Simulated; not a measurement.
Entries from a set of simulations; values are calculated unless marked as measured. Some values are withheld and marked by numbers in brackets.

### Cu wire along [111], 19 atoms a period: bands along the axis

The cell holds 19 atoms: 19 Cu. Cell: a = 11.934 Å, b = 12.728 Å, c = 6.063 Å, α = 90.0°, β = 90.0°, γ = 90.0°. Vacuum lies along a and b. The structure's axis is c.

* method: DFT PBE, plane waves, PAW; relaxation of a wire's period; PAW set soft_1 (and 1 further level or step)
* program: unnamed code
* settings of one run: cutoff 420 eV, 1×1×13 k-mesh, Fermi-Dirac occupations, smearing width 0.05 eV, PAW set soft 1
* cost: 2 runs, 9.5 min in all on 4 threads of Arm Neoverse V1, shared host (the runs of this entry)
* notes: Values taken over the cell’s volume include its vacuum.
* cell length, PBE: 6.063 Å
* ballistic conductance by band crossings, a lower bound, PBE: [1]

**Question.** What are the withheld values?

[1] ballistic conductance by band crossings, a lower bound, PBE (Cu wire along [111], 19 atoms a period): 6 G₀. Under PBE the cell's length is 6.06 Å, and the bands cross the Fermi level 6 times between Γ and Z, which gives a perfect wire at least 6 G₀ (opposite crossings within one step of the path cancel in such a count).

[Hosts, paths, dates, database ids (printed as entryN), source tags and the programs' standing remarks are cut or masked in the printed files.]
